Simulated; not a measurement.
# BeHg2 (built on the sites of a database entry of CaHg2), mode at q = (0, 0, -0.5) of 29.9i cm⁻¹, pattern of space group no. 63: energy from the parent against largest atomic shift, fitted and tested on a withheld row

System: BeHg2 (built on the sites of a database entry of CaHg2), mode at q = (0, 0, -0.5) of 29.9i cm⁻¹, pattern of space group no. 63, 2 Be and 4 Hg in the cell. Cell as run: a = 4.587, b = 4.587, c = 6.422 Å, angles 90.0, 90.0, 60.0°, 6 atoms. From the study “BeHg2 (built on the sites of a database entry of CaHg2): a soft mode frozen in”.

Method: DFT LDA, scalar-relativistic, plane waves, norm-conserving pseudopotentials. Settings shared by all rows: cutoff 1197.3 eV, Methfessel-Paxton occupations, smearing width 0.2 eV. Each path keeps the symmetry of its pattern, so a lower phase may lie along a pattern not tried. Spin-orbit coupling is left out, which can matter for the heavy elements here. The starting cell was built on a prototype and not taken from a measurement, so the phase need not exist.

Computed values, one withheld:

```csv
largest atomic shift (Å),energy from the parent (meV/atom)
0,0.00
0.04,-0.21
0.08,-0.85
0.14,-2.55
0.22,-6.12
0.32,-11.88
0.45,?
0.6,-24.01
```

**Question.** Fit the rows given and predict the energy from the parent at largest atomic shift = 0.45 Å.

**Law.** Measured from the parent, where it is zero, the energy is expanded in even powers of the amplitude, as for a mode whose two signs are alike. In symbols, E = c2 u² + c4 u⁴ + c6 u⁶, with energy from the parent in meV/atom.

**Fit.** Least squares on 6 rows gives c2 = -134.933, c4 = 182.314 and c6 = 20.1024.

```csv
largest atomic shift (Å),computed,fit,computed − fit
0.04,-0.21,-0.215,0.005
0.08,-0.85,-0.856,0.006
0.14,-2.55,-2.574,0.024
0.22,-6.12,-6.101,-0.019
0.32,-11.88,-11.884,0.004
0.6,-24.01,-24.010,0.000
```

The quadratic term is negative, so the parent is unstable along this mode; the fit's minimum lies at u = 0.591 Å, 24 meV/atom down.

**Prediction.** At largest atomic shift = 0.45 Å the law predicts -19.681 meV/atom. The computed value is -18.95 meV/atom, 0.731 above the prediction (3.7 % of it). The row lies between fitted rows, so this is an interpolation. The miss is 56 times the rms residual of the fit, 0.013.

So the prediction fails: the law follows the fitted rows but not this one.

Wall times in the study that this comes from, which may hold more runs than are used here (LDA, BeHg2, cutoff 1197.3 eV), all on 8 threads of Arm Neoverse V1, shared host:

| run | atoms | k-mesh | q-mesh | runs | wall time |
| --- | --- | --- | --- | --- | --- |
| SCF | 3 | 6×6×6 | – | 1 | 2 s |
| cell relaxation | 3 | 12×12×14 | – | 1 | 86 s |
| cell relaxation | 3 | 12×12×16 | – | 1 | 51 s |
| DFPT phonons | 3 | 12×12×16 | – | 1 | 4.8 min |
| DFPT phonons | 3 | 12×12×16 | 1×1×2 | 1 | 5.6 min |
| SCF | 6 | 9×9×6 | – | 8 | 13 to 28 s each |

[Logs are printed without paths, hosts, clocks, repeated set-up lines and the standing remarks that a program may print on its own settings, such as how far it seeks lower states.]

[Hosts, paths, dates, database ids (printed as entryN), source tags and the programs' standing remarks are cut or masked in the printed files.]
